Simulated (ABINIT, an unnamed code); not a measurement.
# Te2Pb (P-6m2): from the cell to the phonon bands, part 2 of 4

How does Te2Pb (P-6m2) vibrate, and is this structure a minimum?

ABINIT 10.8.3; DFT LDA, scalar-relativistic, plane waves, HGH norm-conserving pseudopotentials.

So far. Step 2 (Relaxing the cell and atoms): The volume changes by +0.2 % from the cell with which this run began.

## 4. Zone-centre response

At q = 0 one unit cell holds all displacements. The response is solved for single atoms along the cell's directions, and symmetry skips those that follow from others. The crystal is treated as a metal, which screens a static field, so no field response is asked.

The input, dfpt_gamma.abi:

```

# common to the responses
getwfk_filepath "gso_WFK"
kptopt 2
nqpt 1
qpt 0.0 0.0 0.0
asr 0
chneut 0

# displacements
rfphon 1
rfatpol 1 3
rfdir 1 1 1
tolvrs 1.0d-10
prtwf 0

# basis, mesh and filling
ecut 20.0
ixc 7
ngkpt 12 12 1
nshiftk 1
shiftk 0.0 0.0 0.0
istwfk *1
occopt 7
tsmear 0.01
nband 14
nstep 100
diemac 1000000.0
prtebands 0
prtgsr 0
useylm 1

# cell and atoms
acell 6.462058146 6.462058146 31.36945367
rprim 
    1.0 0.0 0.0
    -0.5 0.8660254038 0.0
    0.0 0.0 1.0
ntypat 2
znucl 82 52
natom 3
typat 1 2 2
xred 
    1/3 2/3 0.5
    2/3 1/3 0.6560531197
    2/3 1/3 0.3439468803
pp_dirpath "./pseudo"
pseudos "Pb.hgh, Te.hgh"
```

Run with:

```sh
$ OMP_NUM_THREADS=1 mpirun -n 4 abinit dfpt_gamma.abi > dfpt_gamma.log
```

Numbers of over 12 decimals in the logs are rounded to 6 here.

dfpt_gamma.abo, the main output file:

```text
[banners, grids, parts of the stress and lines that vanish by symmetry left out]
- input  file    -> dfpt_gamma.abi
- output file    -> dfpt_gamma.abo
- root for input  files -> dfpt_gammai
- root for output files -> dfpt_gammao

 Symmetries : space group P-6 m 2 (#187); Bravais hP (primitive hexag.)
================================================================================
 Values of the parameters that define the memory need of the present run (RF).
     intxc =       0      iscf =       7    lmnmax =      14     lnmax =       6
     mgfft =     128  mpssoang =       3    mqgrid =    6316     natom =       3
  nloc_mem =       1    nspden =       1   nspinor =       1    nsppol =       1
      nsym =      12    n1xccc =       0    ntypat =       2    occopt =       7
   xclevel =       1
-    mband =          14        mffmem =           1         mkmem =          19
-   mkqmem =          19        mk1mem =          19           mpw =        4911
      nfft =       93312          nkpt =          74
- my_mband =          14
================================================================================
================================================================================

--------------------------------------------------------------------------------
------------- Echo of variables that govern the present computation ------------
--------------------------------------------------------------------------------
-
- outvars: echo of selected default values
-   iomode0 =  0 , fftalg0 =312 , wfoptalg0 =  0
-
- outvars: echo of global parameters not present in the input file
-  max_nthreads =    1
-
 -outvars: echo values of preprocessed input variables
 [... echo left out ...]
================================================================================

 chkinp: Checking input parameters for consistency.

[...]
== DATASET  1 ==================================================================
-   mpi_nproc: 4, omp_nthreads: 1 (-1 if OMP is not activated)

--- !DatasetInfo
iteration_state: {dtset: 1, }
dimensions: {natom: 3, nkpt: 74, mband: 14, nsppol: 1, nspinor: 1, nspden: 1, mpw: 4911, }
cutoff_energies: {ecut:  20.0, pawecutdg:  -1.0, }
electrons: {nelect:   1.60000000E+01, charge:   0.00000000E+00, occopt:   7.00000000E+00, tsmear:   1.00000000E-02, }
meta: {optdriver: 1, rfphon: 1, }
...

 mkfilename: getwfk from: gso_WFK

 Exchange-correlation functional for the present dataset will be:
  LDA: Perdew-Wang 92 LSD fit to Ceperley-Alder data - ixc=7
 Citation for XC functional:
  J.P.Perdew and Y.Wang, PRB 45, 13244 (1992)

 Real(R)+Recip(G) space primitive vectors, cartesian coordinates (Bohr,Bohr^-1):
 R(1)=  6.4620581  0.0000000  0.0000000  G(1)=  0.1547495  0.0893446  0.0000000
 R(2)= -3.2310291  5.5963065  0.0000000  G(2)=  0.0000000  0.1786893  0.0000000
 R(3)=  0.0000000  0.0000000 31.3694537  G(3)=  0.0000000  0.0000000  0.0318781
 Unit cell volume ucvol=  1.1344342E+03 bohr^3
 Angles (23,13,12)=  9.00000000E+01  9.00000000E+01  1.20000000E+02 degrees
 setup1 : take into account q-point for computing boxcut.

 getcut: wavevector=  0.0000  0.0000  0.0000  ngfft=  27  27 128
         ecut(hartree)=     20.000   => boxcut(ratio)=   2.00055

--- Pseudopotential description ------------------------------------------------
- pspini: atom type   1  psp file is ./pseudo/Pb.hgh

- pspini: atom type   2  psp file is ./pseudo/Te.hgh

   1.49627807E+03                                ecore*ucvol(ha*bohr**3)
--------------------------------------------------------------------------------

 ==>  initialize data related to q vector <==

 The list of irreducible perturbations for this q vector is:
    1)    idir= 1    ipert=   1
    2)    idir= 3    ipert=   1
    3)    idir= 1    ipert=   2
    4)    idir= 3    ipert=   2

[...]
The perturbation idir=   2  ipert=   1 is
 symmetric of a previously calculated perturbation.
 So, its SCF calculation is not needed.

 The perturbation idir=   2  ipert=   2 is
 symmetric of a previously calculated perturbation.
 So, its SCF calculation is not needed.

 The perturbation idir=   1  ipert=   3 is
 symmetric of a previously calculated perturbation.
 So, its SCF calculation is not needed.

 The perturbation idir=   2  ipert=   3 is
 symmetric of a previously calculated perturbation.
 So, its SCF calculation is not needed.

 The perturbation idir=   3  ipert=   3 is
 symmetric of a previously calculated perturbation.
 So, its SCF calculation is not needed.

--------------------------------------------------------------------------------
 Perturbation wavevector (in red.coord.)   0.000000  0.000000  0.000000
 Perturbation : displacement of atom   1   along direction   1
 Found     2 symmetries that leave the perturbation invariant.

[...]
dfpt_looppert : total number of electrons, from k and k+q
  fully or partially occupied states are    1.600000E+01 and    1.600000E+01.
 Initialisation of the first-order wave-functions :
  ireadwf=   0

--- !BeginCycle
iteration_state: {dtset: 1, }
solver: {iscf: 7, nstep: 100, nline: 4, wfoptalg: 0, }
tolerances: {tolvrs: 1.00E-10, }
...

     iter   2DEtotal(Ha)        deltaE(Ha) residm    vres2
-ETOT  1  0.765017     -3.006E+01 1.805E-01 1.000E+03
 ETOT  2  0.289819     -4.752E-01 1.170E-02 2.556E+01
 ETOT  3  0.278081     -1.174E-02 3.808E-04 2.535E-02
 ETOT  4  0.278068     -1.274E-05 1.200E-05 8.222E-04
 ETOT  5  0.278068     -3.015E-07 4.451E-07 1.177E-05
[...]
At SCF step   14       vres2   =  3.60E-11 < tolvrs=  1.00E-10 =>converged.
[...]
Mean square residual over all n,k,spin=   84.491E-20; max=  17.136E-17

 Thirteen components of 2nd-order total energy (hartree) are
 1,2,3: 0th-order hamiltonian combined with 1st-order wavefunctions
     kin0=   3.74029625E+01 eigvalue=   4.18745898E+00  local=  -2.11058668E+01
 4,5,6: 1st-order hamiltonian combined with 1st and 0th-order wfs
 loc psp =  -1.02721732E+00  Hartree=   2.79315952E+00     xc=  -3.17258321E+00
 note that "loc psp" includes a xc core correction that could be resolved
 7,8,9: eventually, occupation + non-local contributions
    edocc=   2.70431903E+00     enl0=   7.73442174E+00   enl1=  -6.00605261E+01
 1-9 gives the relaxation energy (to be shifted if some occ is /=2.0)
   erelax=  -3.05438717E+01
 10,11,12 Non-relaxation  contributions : frozen-wavefunctions and Ewald
 fr.local=  -7.86808499E-01 fr.nonlo=   2.93307629E+01  Ewald=   2.27798546E+00
 13,14 Frozen wf xc core corrections (1) and (2)
 frxc 1  =   0.00000000E+00  frxc 2 =   0.00000000E+00
 Resulting in :
 2DEtotal=    0.2780681513E+00 Ha. Also 2DEtotal=    0.756661986654E+01 eV
    (2DErelax=   -3.0543871696E+01 Ha. 2DEnonrelax=    3.0821939847E+01 Ha)
    (  non-var. 2DEtotal :    2.7806814999E-01 Ha)

[...]
Perturbation wavevector (in red.coord.)   0.000000  0.000000  0.000000
 Perturbation : displacement of atom   1   along direction   3
 Found     6 symmetries that leave the perturbation invariant.

[...]
dfpt_looppert : total number of electrons, from k and k+q
  fully or partially occupied states are    1.600000E+01 and    1.600000E+01.
 Initialisation of the first-order wave-functions :
  ireadwf=   0

--- !BeginCycle
iteration_state: {dtset: 1, }
solver: {iscf: 7, nstep: 100, nline: 4, wfoptalg: 0, }
tolerances: {tolvrs: 1.00E-10, }
...

     iter   2DEtotal(Ha)        deltaE(Ha) residm    vres2
-ETOT  1   265432.95148962      2.639E+05 4.342E+01 5.791E+09
[...]
At SCF step   22       vres2   =  6.84E-12 < tolvrs=  1.00E-10 =>converged.
[...]
Mean square residual over all n,k,spin=   35.673E-19; max=  45.877E-17

 Thirteen components of 2nd-order total energy (hartree) are
 1,2,3: 0th-order hamiltonian combined with 1st-order wavefunctions
     kin0=   9.37117991E+02 eigvalue=   1.13326358E+02  local=  -5.33840428E+02
 4,5,6: 1st-order hamiltonian combined with 1st and 0th-order wfs
 loc psp =  -1.54310108E+03  Hartree=   7.37939770E+02     xc=  -1.08492342E+02
 note that "loc psp" includes a xc core correction that could be resolved
 7,8,9: eventually, occupation + non-local contributions
    edocc=   1.27666679E+02     enl0=   1.87467682E+02   enl1=  -1.37927034E+03
 1-9 gives the relaxation energy (to be shifted if some occ is /=2.0)
   erelax=  -1.46118571E+03
 10,11,12 Non-relaxation  contributions : frozen-wavefunctions and Ewald
 fr.local=   4.07599409E+02 fr.nonlo=   6.60470565E+02  Ewald=   4.15859015E+02
 13,14 Frozen wf xc core corrections (1) and (2)
 frxc 1  =   0.00000000E+00  frxc 2 =   0.00000000E+00
 Resulting in :
 2DEtotal=    0.2274328071E+02 Ha. Also 2DEtotal=    0.618876196005E+03 eV
    (2DErelax=   -1.4611857093E+03 Ha. 2DEnonrelax=    1.4839289900E+03 Ha)
    (  non-var. 2DEtotal :    2.2743280553E+01 Ha)

[...]
Perturbation wavevector (in red.coord.)   0.000000  0.000000  0.000000
 Perturbation : displacement of atom   2   along direction   1
 The set of symmetries contains only one element for this perturbation.

[...]
dfpt_looppert : total number of electrons, from k and k+q
  fully or partially occupied states are    1.600000E+01 and    1.600000E+01.
 Initialisation of the first-order wave-functions :
  ireadwf=   0

--- !BeginCycle
iteration_state: {dtset: 1, }
solver: {iscf: 7, nstep: 100, nline: 4, wfoptalg: 0, }
tolerances: {tolvrs: 1.00E-10, }
...

     iter   2DEtotal(Ha)        deltaE(Ha) residm    vres2
-ETOT  1   5.708606     -1.233E+02 7.312E-01 7.946E+03
[...]
At SCF step   16       vres2   =  2.01E-11 < tolvrs=  1.00E-10 =>converged.
[...]
Mean square residual over all n,k,spin=   30.562E-19; max=  59.689E-17

 Thirteen components of 2nd-order total energy (hartree) are
 1,2,3: 0th-order hamiltonian combined with 1st-order wavefunctions
     kin0=   1.22138937E+02 eigvalue=   1.20400276E+01  local=  -3.52693368E+01
 4,5,6: 1st-order hamiltonian combined with 1st and 0th-order wfs
 loc psp =  -1.38635733E+02  Hartree=   1.53105901E+01     xc=  -1.13576265E+01
 note that "loc psp" includes a xc core correction that could be resolved
 7,8,9: eventually, occupation + non-local contributions
    edocc=   4.11881758E+00     enl0=   2.16683414E+01   enl1=  -1.18663768E+02
 1-9 gives the relaxation energy (to be shifted if some occ is /=2.0)
   erelax=  -1.28649751E+02
 10,11,12 Non-relaxation  contributions : frozen-wavefunctions and Ewald
 fr.local=   6.84979389E+01 fr.nonlo=   5.93455983E+01  Ewald=   1.12417707E+00
 13,14 Frozen wf xc core corrections (1) and (2)
 frxc 1  =   0.00000000E+00  frxc 2 =   0.00000000E+00
 Resulting in :
 2DEtotal=    0.3179637120E+00 Ha. Also 2DEtotal=    0.865223338058E+01 eV
    (2DErelax=   -1.2864975053E+02 Ha. 2DEnonrelax=    1.2896771424E+02 Ha)
    (  non-var. 2DEtotal :    3.1796370775E-01 Ha)

[...]
Perturbation wavevector (in red.coord.)   0.000000  0.000000  0.000000
 Perturbation : displacement of atom   2   along direction   3
 Found     6 symmetries that leave the perturbation invariant.

--------------------------------------------------------------------------------

--------------------------------------------------------------------------------

 dfpt_looppert : total number of electrons, from k and k+q
  fully or partially occupied states are    1.600000E+01 and    1.600000E+01.
 Initialisation of the first-order wave-functions :
  ireadwf=   0

--- !BeginCycle
iteration_state: {dtset: 1, }
solver: {iscf: 7, nstep: 100, nline: 4, wfoptalg: 0, }
tolerances: {tolvrs: 1.00E-10, }
...

     iter   2DEtotal(Ha)        deltaE(Ha) residm    vres2
-ETOT  1   96753.639147569      9.184E+04 1.083E+02 1.968E+09
[...]
ETOT 33   23.454898466062     -3.502E-10 1.263E-17 1.020E-10
 ETOT 34   23.454898466335      2.728E-10 1.848E-17 7.379E-11

 At SCF step   34       vres2   =  7.38E-11 < tolvrs=  1.00E-10 =>converged.
[...]
Mean square residual over all n,k,spin=   17.004E-20; max=  18.479E-18

 Thirteen components of 2nd-order total energy (hartree) are
 1,2,3: 0th-order hamiltonian combined with 1st-order wavefunctions
     kin0=   3.02481395E+03 eigvalue=   3.11435170E+02  local=  -9.03625205E+02
 4,5,6: 1st-order hamiltonian combined with 1st and 0th-order wfs
 loc psp =  -6.84966614E+03  Hartree=   2.05585134E+03     xc=  -3.64663152E+02
 note that "loc psp" includes a xc core correction that could be resolved
 7,8,9: eventually, occupation + non-local contributions
    edocc=   2.15349579E+02     enl0=   5.47727675E+02   enl1=  -2.92411259E+03
 1-9 gives the relaxation energy (to be shifted if some occ is /=2.0)
   erelax=  -4.88688936E+03
 10,11,12 Non-relaxation  contributions : frozen-wavefunctions and Ewald
 fr.local=   2.85008356E+03 fr.nonlo=   1.45921670E+03  Ewald=   6.01044003E+02
 13,14 Frozen wf xc core corrections (1) and (2)
 frxc 1  =   0.00000000E+00  frxc 2 =   0.00000000E+00
 Resulting in :
 2DEtotal=    0.2345489847E+02 Ha. Also 2DEtotal=    0.638240301528E+03 eV
    (2DErelax=   -4.8868893642E+03 Ha. 2DEnonrelax=    4.9103442627E+03 Ha)
    (  non-var. 2DEtotal :    2.3454897302E+01 Ha)

[...]
---- first-order wavefunction calculations are completed ----

 ==> Compute Derivative Database <==

 [... matrices left out ...]
  Phonon wavevector (reduced coordinates) :  0.00000  0.00000  0.00000
 Phonon energies in Hartree :
   1.256053E-06  1.829620E-06  1.829622E-06  1.787345E-04  1.787345E-04
   2.261739E-04  2.261739E-04  3.329772E-04  3.940324E-04
 Phonon frequencies in cm-1    :
-  2.756718E-01  4.015551E-01  4.015556E-01  3.922768E+01  3.922768E+01
-  4.963943E+01  4.963943E+01  7.308005E+01  8.648013E+01

== END DATASET(S) ==============================================================
================================================================================

 -outvars: echo values of variables after computation
            acell      6.4620581460E+00  6.4620581460E+00  3.1369453670E+01 Bohr
           etotal      2.3454898466E+01
            fcart      0.0000000000E+00  0.0000000000E+00  0.0000000000E+00
           strten      0.0000000000E+00  0.0000000000E+00  0.0000000000E+00
================================================================================
```

This step gave:

| Property | Result |
| --- | --- |
| largest acoustic frequency at the zone centre before the sum rule | 0.4 cm⁻¹ |
| highest optical zone-centre mode (no LO-TO term) | 86.48 cm⁻¹ |
| lowest optical zone-centre mode | 39.23 cm⁻¹ |

The acoustic modes at Γ come out as far as 0.4 cm⁻¹ from zero, where they should vanish, a small numerical error.

[end of part 2 of 4]

[Host names and launcher messages were left out of these logs when they were recorded.]

[Logs are printed without paths, hosts, clocks, repeated set-up lines and the standing remarks that a program may print on its own settings, such as how far it seeks lower states.]

[Hosts, paths, dates, database ids (printed as entryN), source tags and the programs' standing remarks are cut or masked in the printed files.]
